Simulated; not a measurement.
The infrared spectrum computed for CdInCl3 (model cell, started as cubic perovskite with Cd in the octahedra), space group Pm-3m.

Method: DFT PBEsol, scalar-relativistic, plane waves, PAW; PAW set soft_1. Settings: cutoff 420 eV, 6×6×6 k-mesh, fixed occupations, PAW set soft 1. The PAW files were made for PBE and serve the other functionals too. The starting cell was built on a prototype and not taken from a measurement, so the phase need not exist.

Transverse modes; imaginary modes are left out. Infrared lines, with heights relative to the strongest:

```
position (cm⁻¹)  label  relative intensity
             36    T2u                 0.0
             53    T1u                  27
            265    T1u                 100
```

**Question.** Read off the main features.

5 atoms give 12 optical modes at Γ; symmetry groups them and decides which can show, and 2 distinct lines are stronger than 1 % of the strongest. The crystal has an inversion centre, so only odd (u) modes absorb infrared light. The strongest infrared line lies at 265 cm⁻¹ (T1u), followed by 53 (T1u).

Run time: 60 s on 4 threads of Arm Neoverse V2, shared host (DFPT phonons, PBEsol, CdInCl3, 5 atoms, k-mesh 6×6×6, cutoff 420 eV).

[Logs are printed without paths, hosts, clocks, repeated set-up lines and the standing remarks that a program may print on its own settings, such as how far it seeks lower states.]

[Hosts, paths, dates, database ids (printed as entryN), source tags and the programs' standing remarks are cut or masked in the printed files.]
